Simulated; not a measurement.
# AsP (honeycomb bilayer): band gap by G0W0 on PBE, part 2 of 2

Aim: the quasiparticle gap of AsP (honeycomb bilayer), starting from PBE.

PBE, then G0W0 on it, plane waves, PAW. Known limits of the many-body steps: not at the basis limit; coarse mesh for a sheet; no spin-orbit coupling.

So far. Step 3 (Bands along the symmetry lines): The gap is indirect, with the least direct gap 0.78 eV higher.

## 4. G0W0 on the 6×6×1 mesh

G0W0 replaces the xc potential by the self-energy, built once from these orbitals. Only a window of levels is corrected, while the sums run over the empty bands that the input names. This step takes PAW set soft_1 files.

This step: G0W0 on PBE, plane waves, PAW; PAW set soft_1.

The input, input.yaml:

```yaml
crystal:
  lattice:
    - [3.4291732804, 0.0, 0.0]
    - [-1.7145866402, 2.9697511748, 0.0]
    - [0.0, 0.0, 34.6]
  atoms:
    - { symbol: P, position: [0.3333333333, 0.6666666667, 0.4559943005] }
    - { symbol: As, position: [0.6666666667, 0.3333333333, 0.4177698964] }
    - { symbol: P, position: [0.3333333333, 0.6666666667, 0.5822301036] }
    - { symbol: As, position: [0.6666666667, 0.3333333333, 0.5440144437] }
  periodic: [true, true, false]
kpoints:
  mp_grid: { grid: [6, 6, 1] }
hamiltonian:
  xc: pbe
  pseudopotentials: { kind: paw, paw: { folder: soft_1 } }
scf:
  occupations: { method: fixed }
  convergence: { dr2_threshold: 1.0e-10 }
gw:
  n_empty_bands: 519
  ecut_chi: 75.0
  qp_bands: [v2, c2]
  qp_kpoints: band_edges
  screening: { model: contour_deformation }
```

On the command line:

```bash
$ dft run input.yaml --threads 4 --pin off --max-ram 17510MiB --backend cpu --events-out ev --progress --plain --runs-dir out
```

Numbers of over 12 decimals in the logs are rounded to 6 here.

The log of the run:

```text
[...]
Crystal: 4 atoms, lattice volume = 352.359 Å³
Basis set: ecut = 420 eV, 6859 PW (Γ)
Bands: 24, of which v1, the nominal top of the filled ones, is band 20 counted from 1 (19 counted from 0)
Symmetry: 6 space group operations
[...]
k-points: 7 of 36 (time reversal used)
[...]
SCF iter  15: F=-11223.330656 eV  HF=-11223.330656 eV  |F-HF|=6.37e-11  |Δ(HF+E_count)|=  2.55e-11  Δρ=3.11e-8  dr2=6.72e-12  ethr=1.00e-12  ⟨swp⟩=12.0  Hψ=789  notcnv=0
SCF 1 converged in 15 iterations: F = -11223.330656 eV  dr2 = 6.72e-12
[...]
G₀W₀ screening: q 1/7
[... further progress lines ...]
SCF converged after 15 iterations
Free energy (F): -11223.330656 eV
[...]
Internal energy: -11223.330656 eV  (E = F + TS)
E sigma→0 (E₀):  -11223.330656 eV
Fermi energy:    -5.149584 eV
[...]
--- Band table (eV; the first three rows and the last of 7) ---
  k-point 0: bands = [... 16 lower, -5.9507, -5.5576, -5.5576, -5.2028, -3.0741, -2.4642, -2.1793, -2.1793]
  k-point 1: bands = [... 16 lower, -6.7024, -6.6817, -6.2856, -5.1496, -3.3341, -2.8363, -1.4577, -1.1363]
  k-point 2: bands = [... 16 lower, -7.6298, -7.2317, -6.5649, -6.1753, -4.3214, -3.4178, -2.0139, -1.1520]
  k-point 6: bands = [... 16 lower, -8.1700, -8.1479, -7.3104, -7.2152, -4.2904, -3.1718, -1.4733, -1.3134]
--- G₀W₀: contour deformation, 7 samples at zero and on the imaginary axis and 2 off it, 36 q-points, 519 empty bands' worth ---
  eigenvalues of the whole cell's RPA ε∞ on this k-mesh (on a slab, of 1 + 4πα/V) = 1.2178, 4.6224, 4.6224; static W/v taken at q = 0 is 0.405812
  gw.qp_kpoints: band_edges: 6 of 7 stored k-points solved, in 1 pass; an edge of the gap read off the rows below is read off those points alone
    valence top: of the k-points left out ik 5 came nearest to being solved in a further pass, in band 20 (counted from 1, as in the quasiparticle table): it holds the edge there only if its correction is more favourable than any solved in that band by at least 1.387 eV; those differ by 0.041 eV
    conduction bottom: of the k-points left out ik 5 came nearest to being solved in a further pass, in band 21 (counted from 1, as in the quasiparticle table): it holds the edge there only if its correction is more favourable than any solved in that band by at least 1.038 eV; those differ by 0.330 eV
    ik  band        ε_KS         Σx   Σc(E_QP)       V_xc       Z   E_QP_lin       E_QP  E_QP is
     0    19     -5.5576   -16.5229     1.0998   -15.0603  0.7411    -5.9231    -5.9204  root
     0    20     -5.2028   -14.2832     1.0577   -12.7462  0.7351    -5.6878    -5.6819  root
     0    21     -3.0741   -10.0734    -3.9446   -14.6316  0.7559    -2.4485    -2.4605  root
     0    22     -2.4642   -10.0703    -4.0972   -14.7792  0.7483    -1.8418    -1.8525  root
     1    19     -6.2856   -16.3768     1.3260   -14.6533  0.7328    -6.6842    -6.6831  root
     1    20     -5.1496   -14.9471     1.0929   -13.3925  0.7341    -5.6160    -5.6112  root
     1    21     -3.3341    -9.0970    -3.7070   -13.2881  0.7420    -2.8451    -2.8500  root
     1    22     -2.8363    -8.9399    -3.7993   -13.2198  0.7395    -2.3514    -2.3556  root
     2    19     -6.5649   -15.4020     1.5468   -13.3728  0.7207    -7.0554    -7.0474  root
     2    20     -6.1753   -15.2572     1.4629   -13.3218  0.7188    -6.6521    -6.6477  root
     2    21     -4.3214    -8.4965    -3.3184   -12.1716  0.7547    -3.9624    -3.9647  root
     2    22     -3.4178    -8.5599    -3.5859   -12.5372  0.7466    -3.0225    -3.0264  root
     3    19     -7.5911   -16.5679     1.9005   -14.2143  0.7198    -8.0534    -8.0442  root
     3    20     -6.9088   -15.4159     1.7655   -13.1551  0.7068    -7.4078    -7.4042  root
     3    21     -3.9901    -8.3214    -3.5611   -12.2500  0.7531    -3.6194    -3.6227  root
     3    22     -3.6319    -8.2352    -3.6015   -12.2184  0.7502    -3.2492    -3.2502  root
     4    19     -6.3848   -14.9624     1.6116   -12.8242  0.7184    -6.9211    -6.9114  root
     4    20     -5.5942   -15.5065     1.2700   -13.7824  0.7273    -6.0510    -6.0482  root
     4    21     -2.8144    -8.8848    -3.6479   -12.9583  0.7374    -2.3851    -2.3889  root
     4    22     -2.3475    -8.6209    -3.8796   -12.9472  0.7378    -1.8908    -1.9008  root
     6    19     -7.3104   -16.1604     1.8860   -13.7935  0.7249    -7.7989    -7.7912  root
     6    20     -7.2152   -16.0683     2.0797   -13.5143  0.6881    -7.6858    -7.6895  root
     6    21     -4.2904    -7.2973    -3.2728   -10.8541  0.7526    -4.0050    -4.0065  root
     6    22     -3.1718    -7.5897    -3.6730   -11.6338  0.7362    -2.7962    -2.8008  root
```

Wall time 6.8 min (4 threads of Arm Neoverse V1, shared host); peak memory 5.6 GiB; 27 min of CPU time.

This step gave:

- bands summed: 539
- plane waves in the screening matrix: 559
- q-points in the mesh: 36
- G0W0 gap on the mesh: 1.605 eV
- k of the valence top: 0, 0.1667, 0
- k of the conduction bottom: 0.3333, 0.3333, 0
- starting gap on the mesh: 0.8282 eV
- Z at the valence top: 0.7341
- Z at the conduction bottom: 0.7526
- least direct G0W0 gap on the computed points: 2.683 eV

The gap on the mesh goes from 0.83 eV to 1.60 eV, a correction of +0.78 eV, though a band edge has moved to another state. The start differs from the 0.77 eV found before because this mesh misses an edge.

Limits: finite bands, cutoff and mesh; coarse mesh for a sheet; no spin-orbit coupling. v1 is the top filled band, c1 the lowest empty one. Levels before and after the correction, in eV, zero at the valence-band top of each column:

```csv
,conduction bottom,valence top
Kohn-Sham,0.83,0.00
G0W0,1.60,0.00
```

```csv
,level,occupation,energy (eV)
Kohn-Sham,(0 0.167 0) v2,2,-1.136
Kohn-Sham,(0 0.167 0) v1,2,0.000
Kohn-Sham,(0 0.167 0) c1,0,1.815
Kohn-Sham,(0 0.167 0) c2,0,2.313
Kohn-Sham,(0.333 0.333 0) v2,2,-2.161
Kohn-Sham,(0.333 0.333 0) v1,2,-2.066
Kohn-Sham,(0.333 0.333 0) c1,0,0.859
Kohn-Sham,(0.333 0.333 0) c2,0,1.978
G0W0,(0 0.167 0) v2,2,-1.072
G0W0,(0 0.167 0) v1,2,0.000
G0W0,(0 0.167 0) c1,0,2.761
G0W0,(0 0.167 0) c2,0,3.256
G0W0,(0.333 0.333 0) v2,2,-2.180
G0W0,(0.333 0.333 0) v1,2,-2.078
G0W0,(0.333 0.333 0) c1,0,1.605
G0W0,(0.333 0.333 0) c2,0,2.810
```

The parts of the quasiparticle energy at the two band edges (eV; QP = start + Σx + Σc − Vxc):

```csv
run,edge,start,Σx,Σc,Vxc,Z,QP
G0W0,valence top,-5.15,-14.95,1.09,-13.39,0.73,-5.61
G0W0,conduction bottom,-4.29,-7.30,-3.27,-10.85,0.75,-4.01
```

 Where G0W0 reorders the edges (G0W0), the two states listed lie further apart at the start than the starting gap.

## 5. What spin-orbit coupling does to the gap

The many-body steps leave out spin-orbit coupling, so its effect is taken from a two-component run, with twice the bands.

This step: DFT, PBE with spin-orbit coupling, plane waves, PAW; PAW set soft_1.

The input, input.yaml:

```yaml
crystal:
  lattice:
    - [3.4291732804, 0.0, 0.0]
    - [-1.7145866402, 2.9697511748, 0.0]
    - [0.0, 0.0, 34.6]
  atoms:
    - { symbol: P, position: [0.3333333333, 0.6666666667, 0.4559943005] }
    - { symbol: As, position: [0.6666666667, 0.3333333333, 0.4177698964] }
    - { symbol: P, position: [0.3333333333, 0.6666666667, 0.5822301036] }
    - { symbol: As, position: [0.6666666667, 0.3333333333, 0.5440144437] }
  periodic: [true, true, false]
kpoints:
  mp_grid: { grid: [6, 6, 1] }
  band_path:
    path:
      - [0.0, 0.0, 0.0]
      - [0.5, 0.0, 0.0]
      - [0.3333333333, 0.3333333333, 0.0]
      - [0.0666666667, 0.0666666667, 0.0]
      - [0.35, 0.0, 0.0]
      - [0.25, 0.0, 0.0]
    npoints: 1
hamiltonian:
  xc: pbe
  pseudopotentials: { kind: paw_fr, paw: { folder: soft_1 } }
scf:
  occupations: { method: fermi_dirac, width: 0.02 }
  n_extra_bands: 10
magnetization:
  noncollinear: true
  spin_orbit: true
output:
  eigenvalues: true
  forces: true
  stress: true
```

The log of the run:

```text
[...]
non-collinear run that drives no moment, with spin-orbit: no starting moment large enough to seed its density (crystal.atoms[].spin), no starting occupations that ask for one, no magnetisation constraint and no magnetic field, so the semilocal B_xc is pinned to zero
Crystal: 4 atoms, lattice volume = 352.359 Å³
Basis set: ecut = 420 eV, 6859 PW (Γ), exchange–correlation on 48×48×480 points (8 copies of the dense FFT grid, shifted against one another)
Bands: 50, of which v1, the nominal top of the filled ones, is band 40 counted from 1 (39 counted from 0)
Symmetry: 6 space group operations + 6 with time reversal
[...]
k-points: 7 of 36 (time reversal used)
Projection manifold: j_resolved (fully-relativistic pseudo-atomic orbitals)
[...]
SCF iter   1: F=—  HF=-11223.788934 eV  |F-HF|=—  |Δ(HF+E_count)|=         —  Δρ=1.67e-2  dr2=1.29e0  dr2_m=0.00e0 (ungated)  ethr=3.10e-3  |M|=0.00e0 ∫|m|=0.00e0 μB  |m|>n=0.0e0 m-floor=0.0e0 τ_xc=0.0e0  β_m=0.30  ⟨swp⟩=12.1  Hψ=2213  notcnv=0
[...]
spin=Noncollinear: Resta preconditioning applied to the charge; magnetization (m_x, m_y, m_z) channels mix plain (no charge-response kernel on spin).
SCF iter   2: F=—  HF=-11223.673025 eV  |F-HF|=—  |Δ(HF+E_count)|=   1.16e-1  Δρ=1.14e-2  dr2=5.73e-1  dr2_m=0.00e0 (ungated)  ethr=3.10e-3  |M|=0.00e0 ∫|m|=0.00e0 μB  |m|>n=0.0e0 m-floor=0.0e0 τ_xc=0.0e0  β_m=0.35  ⟨swp⟩=3.3  Hψ=517  notcnv=0  defer=26
[...]
SCF iter  10: F=-11223.589895 eV  HF=-11223.589895 eV  |F-HF|=4.18e-9  |Δ(HF+E_count)|=   1.48e-7  Δρ=2.05e-6  dr2=1.70e-8  dr2_m=0.00e0 (ungated)  ethr=2.50e-10  |M|=0.00e0 ∫|m|=0.00e0 μB  |m|>n=0.0e0 m-floor=0.0e0 τ_xc=0.0e0  ⟨swp⟩=19.0  Hψ=2068  notcnv=0
SCF 1 converged in 10 iterations: F = -11223.589895 eV  dr2 = 1.70e-8
[...]
SCF converged after 10 iterations
Magnetization: |M| = 0.0000 μB,  M = (+0.0000, +0.0000, +0.0000) μB
Absolute magnetization: 0.0000 μB (∫|m|)
  site 0: m = (+0.0000, +0.0000, +0.0000) μB, |m| = 0.0000 μB  (R = 0.98 Å)
  site 1: m = (+0.0000, +0.0000, +0.0000) μB, |m| = 0.0000 μB  (R = 0.98 Å)
  site 2: m = (+0.0000, +0.0000, +0.0000) μB, |m| = 0.0000 μB  (R = 0.98 Å)
  site 3: m = (+0.0000, +0.0000, +0.0000) μB, |m| = 0.0000 μB  (R = 0.98 Å)
Free energy (F): -11223.589895 eV
[...]
Internal energy: -11223.589895 eV  (E = F + TS)
E sigma→0 (E₀):  -11223.589895 eV
Fermi energy:    -4.736482 eV
[...]
--- Forces (eV/Å), atoms counted from 1 ---
  atom   1  P      0.00000000    -0.00000000    -0.09168431
  atom   2  As    -0.00000000     0.00000000    -0.06629438
  atom   3  P      0.00000000    -0.00000000     0.05181452
  atom   4  As     0.00000000     0.00000000     0.10618313
  max |Σ_I F_I| component: 1.90e-5 eV/Å
--- 2D stress c σ (N/m, compression-positive) ---
        2.028622      -0.000000       0.000000
       -0.000000       2.028622       0.000000
        0.000000       0.000000       0.000000
  P = ½ c Tr σ = 2.0286 N/m
--- Band table (eV; the first three rows and the last of 7) ---
  k-point 0: bands = [... 36 lower, -5.4886, -5.4886, -5.1898, -5.1898, -3.0768, -3.0768, -2.4740, -2.4740, ... 6 higher]
  k-point 1: bands = [... 36 lower, -6.2881, -6.2865, -5.1624, -5.1338, -3.3455, -3.3237, -2.8546, -2.8224, ... 6 higher]
  k-point 2: bands = [... 36 lower, -6.5866, -6.5377, -6.1948, -6.1529, -4.3391, -4.3019, -3.4406, -3.3964, ... 6 higher]
  k-point 6: bands = [... 36 lower, -7.3411, -7.3035, -7.2236, -7.1862, -4.3157, -4.2640, -3.2034, -3.1413, ... 6 higher]
  ° read free of the cell's end (the report's vacuum.weakly_bound_levels)
```

Elapsed: 17 s, on 4 threads; peak memory 1.6 GiB; 67 s of CPU time.

Numbers from this step:

| Quantity | Value |
| --- | --- |
| gap | 0.7398 eV |
| valence top at | k = (0.067, 0.067, 0.000) |
| conduction bottom at | k = (0.350, 0.000, 0.000) |
| least direct gap | 1.506 eV |
| cell height | 34.6 Å |
| thickness between outer atoms | 5.690 Å |
| ionisation potential (top face) | 5.523 eV |
| electron affinity (top face) | 4.783 eV |

The gap stands −0.03 eV against PBE.

With spin-orbit coupling the PBE gap goes from 0.766 eV to 0.740 eV, a change of −0.026 eV, read at the same corners and edge points and on the mesh. Added to the G0W0 gap, 1.605 eV, it gives 1.579 eV.

## 6. Outcome

| Item | Value |
| --- | --- |
| PBE gap | 0.77 eV, indirect |
| G0W0 gap on the mesh | 1.60 eV, from k = (0.000, 0.167, 0.000) to k = (0.333, 0.333, 0.000) |
| with the spin-orbit change | 1.58 eV |
| GW settings | 6×6×1 mesh, 519 empty bands, screening to 75 eV, PAW set soft_1 files |
| known limits | not at the basis limit; coarse mesh for a sheet |

The correction moves the gap on the mesh from 0.83 eV to 1.60 eV (+0.78 eV). The two states that bound the G0W0 gap shift by −0.46 and +0.28 eV on the run's own scale; in a sheet such absolute shifts are far from their band limit. G0W0 reorders the edges: its gap runs from (0.000, 0.167, 0.000) to (0.333, 0.333, 0.000), states that lie 0.86 eV apart in PBE. Like for like they move by +0.75 eV; the correction varies over the zone, so a rigid shift is only rough here. Z is 0.73 and 0.75 at the edges, as usual for well-defined quasiparticles. The GW step took 6.8 min, about 87 times the 4.7 s of the PBE step. The run is at finite bands, cutoff and mesh; with a second rung (230 bands and 41 eV gave 1.46 eV, 539 bands and 75 eV 1.60 eV), a line in one over the bands estimates the limit at 1.71 eV on this mesh. The mesh in the plane is coarse for a sheet; gap and any exciton binding can still move on denser ones.

[Paths, hosts, dates, memory and timing lines, banners, echoed tables and standing remarks are left out of the program output.]

[Logs are printed without paths, hosts, clocks, repeated set-up lines and the standing remarks that a program may print on its own settings, such as how far it seeks lower states.]

[Runs of the session that timed out or met a known fault of the program may be left out.]

[Cells called generated may have been cut or substituted from an entry of the Crystallography Open Database or the Materials Project.]

[Hosts, paths, dates, database ids (printed as entryN), source tags and the programs' standing remarks are cut or masked in the printed files.]
